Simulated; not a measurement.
# Li(110) / 5.25 Å vacuum / Li(110): a missing point of the current-voltage curve

Four biases are known. What current density flows at 1.5 V?

**Method.** Plane waves with PAW datasets, PBE; a slab with two metal leads whose outer parts are reservoirs, with density and current solved under bias (Landauer, 300 K). Both electrodes are alike, so the curve is odd in V.

The runs, with one result withheld:

| bias (V) | drop between the leads' cuts (V) | current density (A/m²) |
| --- | --- | --- |
| 0.3 | 0.251 | 5.25×10¹³ |
| 0.6 | 0.509 | 9.64×10¹³ |
| 1 | 0.874 | 1.30×10¹⁴ |
| 1.5 | 1.35 | ? |
| 2 | 1.85 | 7.94×10¹³ |

**Estimate by hand.**

An odd curve starts as J = aV + bV³. Least squares on the four rows gives a = 1.66×10¹⁴ A/(m² V) and b = −3.15×10¹³ A/(m² V³), so at 1.5 V: 1.66×10¹⁴ × 1.5 − 3.15×10¹³ × 3.375. Predicted: 1.42×10¹⁴ A/m².

What the run gave:

1.23×10¹⁴ A/m², so the prediction is 16 % too high. The fit misses the rows shown by up to 6.9 %, and the cubic term makes 319 % of the current at 2 V, lowering it so far that the current falls again: negative differential conductance.

**Limits.** On every other k-point the currents of these runs, at any bias, move by up to 3.0 %. Atoms are frozen on ideal sites at every bias.

Cost of the run (SCF and current under bias, PBE, Li, 20 atoms, k-mesh 7×7×1, cutoff 420 eV): 16 min of wall time on 8 threads of Arm Neoverse N1, shared host.
